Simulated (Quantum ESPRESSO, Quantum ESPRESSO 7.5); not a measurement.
# Bi2Se3 quintuple layer, 1 layer, stepped through biaxial strain

Wanted: a table for Bi2Se3 quintuple layer, 1 layer against biaxial strain, and what can be fitted to it.

Calculated with Quantum ESPRESSO 7.5; plane-wave DFT, PBE, GBRV ultrasoft pseudopotentials.

## 1. The starting structure

The cell holds 5 atoms: 3 Se and 2 Bi. Cell: a = 4.190 Å, b = 4.190 Å, c = 22.200 Å, α = 90.0°, β = 90.0°, γ = 120.0°. It derives from Bi2Se3. Vacuum lies along c.

Set-up: Cell and atoms are first relaxed; each strained cell is then held and the atoms relax in it. A periodic run with 15 Å of vacuum in the starting cell gives the vacuum levels, and bands follow along a path.

Members -2, -1, 0, 1 and 2 took the same steps and show in the table alone.

## 2. Relaxing cell and ions of the reference

What the set-up leaves free in this member is relaxed.

The input, ref.relax.in:

```
&control
  prefix = 'ref.relax'
  outdir = './out'
  pseudo_dir = './pseudo'
  nstep = 80
  forc_conv_thr = 0.0004
  calculation = 'vc-relax'
  etot_conv_thr = 1e-06
/
&system
  ibrav = 0
  nat = 5
  ntyp = 2
  ecutwfc = 50
  ecutrho = 250
  occupations = 'smearing'
  smearing = 'fd'
  degauss = 0.004
/
&electrons
  conv_thr = 1e-09
  mixing_beta = 0.4
  electron_maxstep = 120
  mixing_mode = 'plain'
/
&ions
/
&cell
  cell_dofree = '2Dxy'
  press_conv_thr = 0.3
/
ATOMIC_SPECIES
  Se  78.9710  se_pbe_v1.uspp.F.UPF
  Bi  208.9804  bi_pbe_v1.uspp.F.UPF
CELL_PARAMETERS angstrom
  4.19000000000000 0.00000000000000 0.00000000000000
  -2.09500000000000 3.62864644185680 0.00000000000000
  0.00000000000000 0.00000000000000 22.20000000000000
ATOMIC_POSITIONS crystal
  Se  0.333333333300 0.666666666700 0.337837837838
  Bi  0.666666666700 0.333333333300 0.412162162162
  Se  0.000000000000 0.000000000000 0.500000000000
  Bi  0.333333333300 0.666666666700 0.587837837838
  Se  0.666666666700 0.333333333300 0.662162162162
K_POINTS automatic
  12 12 1 0 0 0
```

On the command line:

```sh
$ OMP_NUM_THREADS=1 mpirun -n 4 pw.x -nk 4 -in ref.relax.in > ref.relax.out
```

Output:

```text
Program PWSCF v.7.5 starts
[citation notice left out]

     Parallel version (MPI & OpenMP), running on       4 processor cores
     Number of MPI processes:                 4
     Threads/MPI process:                     1

     MPI processes distributed on     1 nodes
[...]
Current dimensions of program PWSCF are:
     Max number of different atomic species (ntypx) = 10
     Max number of k-points (npk) =  40000
     Max angular momentum in pseudopotentials (lmaxx) =  4
     Message from routine setup:
     using ibrav=0 with symmetry is DISCOURAGED, use correct ibrav instead

     K-points division:     npool     =       4
     Subspace diagonalization in iterative solution of the eigenvalue problem:
     a serial algorithm will be used

     G-vector sticks info
     --------------------
     sticks:   dense  smooth     PW     G-vecs:    dense   smooth      PW
     Sum        1069     859    253               151831   108747   17081

     Using Slab Decomposition

     bravais-lattice index     =            0
     lattice parameter (alat)  =       7.9180  a.u.
     unit-cell volume          =    2277.7615 (a.u.)^3
     number of atoms/cell      =            5
     number of atomic types    =            2
     number of electrons       =        48.00
     number of Kohn-Sham states=           29
     kinetic-energy cutoff     =      50.0000  Ry
     charge density cutoff     =     250.0000  Ry
     scf convergence threshold =      1.0E-09
     mixing beta               =       0.4000
     number of iterations used =            8  plain     mixing
     energy convergence thresh.=      1.0E-06
     force convergence thresh. =      4.0E-04
     press convergence thresh. =      3.0E-01
     Exchange-correlation= SLA  PW   PBE  PBE
                           (   1   4   3   4   0   0   0)
     nstep                     =           80

     celldm(1)=   7.917952  celldm(2)=   0.000000  celldm(3)=   0.000000
     celldm(4)=   0.000000  celldm(5)=   0.000000  celldm(6)=   0.000000

     crystal axes: (cart. coord. in units of alat)
               a(1) = (   1.000000   0.000000   0.000000 )
               a(2) = (  -0.500000   0.866025   0.000000 )
               a(3) = (   0.000000   0.000000   5.298329 )

     reciprocal axes: (cart. coord. in units 2 pi/alat)
               b(1) = (  1.000000  0.577350 -0.000000 )
               b(2) = (  0.000000  1.154701  0.000000 )
               b(3) = (  0.000000 -0.000000  0.188739 )

     PseudoPot. # 1 for Se read from file:
     ./pseudo/se_pbe_v1.uspp.F.UPF
     Pseudo is Ultrasoft + core correction, Zval =  6.0
     Generated by new atomic code, or converted to UPF format
     Using radial grid of  877 points,  6 beta functions with:
                l(1) =   0
                l(2) =   0
                l(3) =   1
                l(4) =   1
                l(5) =   2
                l(6) =   2
     Q(r) pseudized with  8 coefficients,  rinner =    1.300   1.300   1.300
                                                       1.300   1.300

     PseudoPot. # 2 for Bi read from file:
     ./pseudo/bi_pbe_v1.uspp.F.UPF
     Pseudo is Ultrasoft + core correction, Zval = 15.0
     Generated by new atomic code, or converted to UPF format
     Using radial grid of  899 points,  6 beta functions with:
                l(1) =   0
                l(2) =   0
                l(3) =   1
                l(4) =   1
                l(5) =   2
                l(6) =   2
     Q(r) pseudized with  6 coefficients,  rinner =    1.000   1.000   1.000
                                                       1.000   1.000

     atomic species   valence    mass     pseudopotential
     Se                6.00    78.97100     Se( 1.00)
     Bi               15.00   208.98040     Bi( 1.00)

     12 Sym. Ops., with inversion, found

   Cartesian axes

     site n.     atom                  positions (alat units)
         1        Se     tau(   1) = (  -0.0000000   0.5773503   1.7899761  )
         2        Bi     tau(   2) = (   0.5000000   0.2886751   2.1837709  )
         3        Se     tau(   3) = (   0.0000000   0.0000000   2.6491647  )
         4        Bi     tau(   4) = (  -0.0000000   0.5773503   3.1145585  )
         5        Se     tau(   5) = (   0.5000000   0.2886751   3.5083532  )

     number of k points=    19  Fermi-Dirac smearing, width (Ry)=  0.0040
                       cart. coord. in units 2pi/alat
        k(    1) = (   0.0000000   0.0000000   0.0000000), wk =   0.0138889
        k(    2) = (   0.0000000   0.0962250   0.0000000), wk =   0.0833333
        k(    3) = (   0.0000000   0.1924501   0.0000000), wk =   0.0833333
        k(    4) = (   0.0000000   0.2886751   0.0000000), wk =   0.0833333
        k(    5) = (   0.0000000   0.3849002   0.0000000), wk =   0.0833333
        k(    6) = (   0.0000000   0.4811252   0.0000000), wk =   0.0833333
        k(    7) = (   0.0000000  -0.5773503   0.0000000), wk =   0.0416667
        k(    8) = (   0.0833333   0.1443376   0.0000000), wk =   0.0833333
        k(    9) = (   0.0833333   0.2405626   0.0000000), wk =   0.1666667
        k(   10) = (   0.0833333   0.3367877   0.0000000), wk =   0.1666667
[...]
k(   19) = (   0.3333333   0.5773503   0.0000000), wk =   0.0277778

     Dense  grid:   151831 G-vectors     FFT dimensions: (  40,  40, 216)

     Smooth grid:   108747 G-vectors     FFT dimensions: (  36,  36, 192)

     Estimated max dynamical RAM per process >     268.31 MB

     Estimated total dynamical RAM >     962.04 MB

     Check: negative core charge=   -0.000001

     Initial potential from superposition of free atoms

     starting charge      45.9997, renormalised to      48.0000

     negative rho (up, down):  9.078E-02 0.000E+00
     Starting wfcs are   30 randomized atomic wfcs

     total cpu time spent up to now is        2.0 secs

     per-process dynamical memory:   136.6 Mb

     Self-consistent Calculation

     iteration #  1     ecut=    50.00 Ry     beta= 0.40
     Davidson diagonalization with overlap
     ethr =  1.00E-02,  avg # of iterations =  2.1

     negative rho (up, down):  8.570E-02 0.000E+00

     total cpu time spent up to now is        5.2 secs

     total energy              =    -501.32420134 Ry
     estimated scf accuracy    <       0.93479127 Ry

     iteration #  2     ecut=    50.00 Ry     beta= 0.40
[...]
negative rho (up, down):  8.546E-02 0.000E+00

[...]
total energy              =    -501.46692588 Ry
     estimated scf accuracy    <       0.12596986 Ry

[...]
0.00000000   0.00000000  -0.00005242            0.00        0.00       -7.71

     Energy error            =      1.7E-03 Ry
     Gradient error          =      1.6E-02 Ry/Bohr
     Cell gradient error     =      4.6E+00 kbar

     number of scf cycles    =   2
     number of bfgs steps    =   1

     enthalpy           old  =    -501.4939021605 Ry
     enthalpy           new  =    -501.4955961545 Ry

     CASE: enthalpy          _new < enthalpy          _old

     new trust radius        =       0.0239978974 bohr
     new conv_thr            =       0.0000000004 Ry

     new unit-cell volume =   2267.90059 a.u.^3 (   336.06820 Ang^3 )
     density =      3.23578 g/cm^3

CELL_PARAMETERS (angstrom)
   4.180920444  -0.000000000   0.000000000
  -2.090460222   3.620783316   0.000000000
   0.000000000   0.000000000  22.200000000

ATOMIC_POSITIONS (crystal)
Se               0.3333333333        0.6666666667        0.3389299015
Bi               0.6666666667        0.3333333333        0.4111932508
Se              -0.0000000000        0.0000000000        0.5000000000
Bi               0.3333333333        0.6666666667        0.5888067492
Se               0.6666666667        0.3333333333        0.6610700985

[...]
NEW-OLD atomic charge density approx. for the potential
     New effective cutoffs (rho, wfc):  250.97   50.21

     Check: negative core charge=   -0.000001

     negative rho (up, down):  8.448E-02 0.000E+00

     total cpu time spent up to now is       94.8 secs

     per-process dynamical memory:   143.5 Mb

     Self-consistent Calculation

     iteration #  1     ecut=    50.00 Ry     beta= 0.40
     Davidson diagonalization with overlap
     ethr =  1.00E-06,  avg # of iterations =  6.6

     negative rho (up, down):  8.440E-02 0.000E+00

     total cpu time spent up to now is      100.8 secs

     total energy              =    -501.49661123 Ry
     estimated scf accuracy    <       0.00033548 Ry

[...]
iteration #  9     ecut=    50.00 Ry     beta= 0.40
[...]
negative rho (up, down):  8.434E-02 0.000E+00

[...]
End of self-consistent calculation

[...]
the Fermi energy is     0.1542 ev

!    total energy              =    -501.49677958 Ry
     estimated scf accuracy    <          1.4E-11 Ry
     smearing contrib. (-TS)   =      -0.00000095 Ry
     internal energy E=F+TS    =    -501.49677863 Ry

     The total energy is F=E-TS. E is the sum of the following terms:
     one-electron contribution =   -1556.57529674 Ry
     hartree contribution      =     791.12983267 Ry
     xc contribution           =    -218.18410104 Ry
     ewald contribution        =     482.13278647 Ry

     convergence has been achieved in   9 iterations

     negative rho (up, down):  8.434E-02 0.000E+00

     Forces acting on atoms (cartesian axes, Ry/au):

     atom    1 type  1   force =    -0.00000000   -0.00000000    0.01023559
     atom    2 type  2   force =    -0.00000000    0.00000000   -0.00657757
     atom    3 type  1   force =     0.00000000    0.00000000    0.00000000
     atom    4 type  2   force =     0.00000000   -0.00000000    0.00657757
     atom    5 type  1   force =     0.00000000   -0.00000000   -0.01023559

     Total force =     0.017206     Total SCF correction =     0.000011

     Computing stress (Cartesian axis) and pressure

     negative rho (up, down):  8.434E-02 0.000E+00
          total   stress  (Ry/bohr**3)                   (kbar)     P=       -3.93
  -0.00002044  -0.00000000   0.00000000           -3.01       -0.00        0.00
  -0.00000000  -0.00002044   0.00000000           -0.00       -3.01        0.00
   0.00000000   0.00000000  -0.00003932            0.00        0.00       -5.78

     Energy error            =      1.2E-03 Ry
     Gradient error          =      1.0E-02 Ry/Bohr
     Cell gradient error     =      3.0E+00 kbar

     number of scf cycles    =   3
     number of bfgs steps    =   2

     enthalpy           old  =    -501.4955961545 Ry
     enthalpy           new  =    -501.4967795832 Ry

     CASE: enthalpy          _new < enthalpy          _old

     new trust radius        =       0.0352349360 bohr
     new conv_thr            =       0.0000000003 Ry

     new unit-cell volume =   2260.01275 a.u.^3 (   334.89934 Ang^3 )
     density =      3.24708 g/cm^3

CELL_PARAMETERS (angstrom)
   4.173643411  -0.000000000   0.000000000
  -2.086821706   3.614481220   0.000000000
   0.000000000   0.000000000  22.200000000

ATOMIC_POSITIONS (crystal)
Se               0.3333333333        0.6666666667        0.3397697900
Bi               0.6666666667        0.3333333333        0.4105997230
Se               0.0000000000        0.0000000000        0.5000000000
Bi               0.3333333333        0.6666666667        0.5894002770
Se               0.6666666667        0.3333333333        0.6602302100

[...]
NEW-OLD atomic charge density approx. for the potential
     New effective cutoffs (rho, wfc):  251.82   50.39

     Check: negative core charge=   -0.000001

     negative rho (up, down):  8.246E-02 0.000E+00

     total cpu time spent up to now is      134.3 secs

     per-process dynamical memory:   143.5 Mb

[...]
!    total energy              =    -501.49738379 Ry
[...]
Total force =     0.005041     Total SCF correction =     0.000022
[...]
number of bfgs steps    =   3
[...]
new trust radius        =       0.0027447606 bohr
[...]
!    total energy              =    -501.49740875 Ry
[...]
Total force =     0.004723     Total SCF correction =     0.000033
[...]
number of bfgs steps    =   4
[...]
WARNING: bfgs curvature condition failed, Theta= 0.855
     new trust radius        =       0.0030192367 bohr
[...]
!    total energy              =    -501.49743545 Ry
[...]
Total force =     0.004377     Total SCF correction =     0.000013
[...]
number of bfgs steps    =   5
[...]
new trust radius        =       0.0045288550 bohr
[...]
!    total energy              =    -501.49747266 Ry
[...]
Total force =     0.003875     Total SCF correction =     0.000035
[...]
number of bfgs steps    =   6
[...]
new trust radius        =       0.0067932825 bohr
[...]
!    total energy              =    -501.49762290 Ry
[...]
Total force =     0.000972     Total SCF correction =     0.000019
[...]
number of bfgs steps    =  10
[...]
new trust radius        =       0.0077059856 bohr
[...]
!    total energy              =    -501.49763513 Ry
[...]
Total force =     0.001043     Total SCF correction =     0.000003
[...]
number of bfgs steps    =  11
[...]
new trust radius        =       0.0084765842 bohr
[...]
Self-consistent Calculation

     iteration #  1     ecut=    50.00 Ry     beta= 0.40
     Davidson diagonalization with overlap
     ethr =  1.00E-06,  avg # of iterations =  4.1

     Threshold (ethr) on eigenvalues was too large:
     Diagonalizing with lowered threshold

     Davidson diagonalization with overlap
     ethr =  8.59E-08,  avg # of iterations =  2.2

     negative rho (up, down):  8.680E-02 0.000E+00

     total cpu time spent up to now is      490.4 secs

     total energy              =    -501.49762623 Ry
     estimated scf accuracy    <       0.00005394 Ry

[...]
iteration # 10     ecut=    50.00 Ry     beta= 0.40
[...]
[key lines of the parts left out:]
total energy              =    -501.49765259 Ry
the Fermi energy is     0.1764 ev
convergence has been achieved in  10 iterations
```

Run time: 12 min. Hardware: 4 MPI ranks of Arm Neoverse V2, shared host; peak memory 1.1 GiB; 50 min of CPU time.

Step by step:

| step | energy less that of the first step (eV) | largest force (eV/Å) | volume (Å³) |
| --- | --- | --- | --- |
| 1 | 0.0000 | 0.5609 | 337.53 |
| 2 | -0.0230 | 0.4179 | 336.85 |
| 3 | -0.0391 | 0.2632 | 336.07 |
| 4 | -0.0474 | 0.0804 | 334.90 |
| 5 | -0.0477 | 0.0736 | 334.83 |
| 6 | -0.0481 | 0.0669 | 334.75 |
| 7 | -0.0486 | 0.0578 | 334.65 |
| 8 | -0.0492 | 0.0455 | 334.51 |
| 9 | -0.0499 | 0.0295 | 334.35 |
| 10 | -0.0505 | 0.0199 | 334.21 |
| 11 | -0.0506 | 0.0147 | 334.25 |
| 12 | -0.0508 | 0.0161 | 334.46 |
| 13 | -0.0510 | 0.0189 | 334.87 |
| 14 | -0.0514 | 0.0162 | 335.77 |
| 15 | -0.0515 | 0.0073 | 336.45 |
| 16 | -0.0515 | 0.0021 | 336.56 |
| 17 | -0.0515 | 0.0001 | 336.54 |
| 18 | -0.0516 | 0.0000 | 336.54 |

| cell as run | before | after | change |
| --- | --- | --- | --- |
| a (Å) | 4.190 | 4.184 | -0.1 % |
| b (Å) | 4.190 | 4.184 | -0.1 % |

The atoms that moved most (Å, along periodic axes as changes of fractional coordinates times the final cell, across vacuum about the mean position):

| atom | dx | dy | dz | length |
| --- | --- | --- | --- | --- |
| Se5 | 0.000 | 0.000 | -0.085 | 0.085 |
| Se1 | 0.000 | 0.000 | 0.085 | 0.085 |

The relaxed structure:

```xyz
5
Lattice="4.1838 0.0000 0.0000 -2.0919 3.6233 0.0000 0.0000 0.0000 22.2000" Properties=species:S:1:pos:R:3
Se    0.0000    2.4155    7.5849
Bi    2.0919    1.2078    9.1472
Se    0.0000    0.0000   11.1000
Bi    0.0000    2.4155   13.0528
Se    2.0919    1.2078   14.6151
```

 The last row is no step: it is a fresh SCF in the final cell with a new plane-wave basis, -0 meV from the row before.

Numbers from this step:

```
free energy  : -6823.2237 eV
Fermi energy : 0.1185 eV
```

(Part 1 of 7 ends here.)

[Logs are printed without paths, hosts, clocks, repeated set-up lines and the standing remarks that a program may print on its own settings, such as how far it seeks lower states.]

[Hosts, paths, dates, database ids (printed as entryN), source tags and the programs' standing remarks are cut or masked in the printed files.]

[Maps of the electrostatic potential energy from the unnamed code leave out the sawtooth potential of an applied field or a dipole correction, so their vacuum need not be flat; planar profiles and work functions include it.]
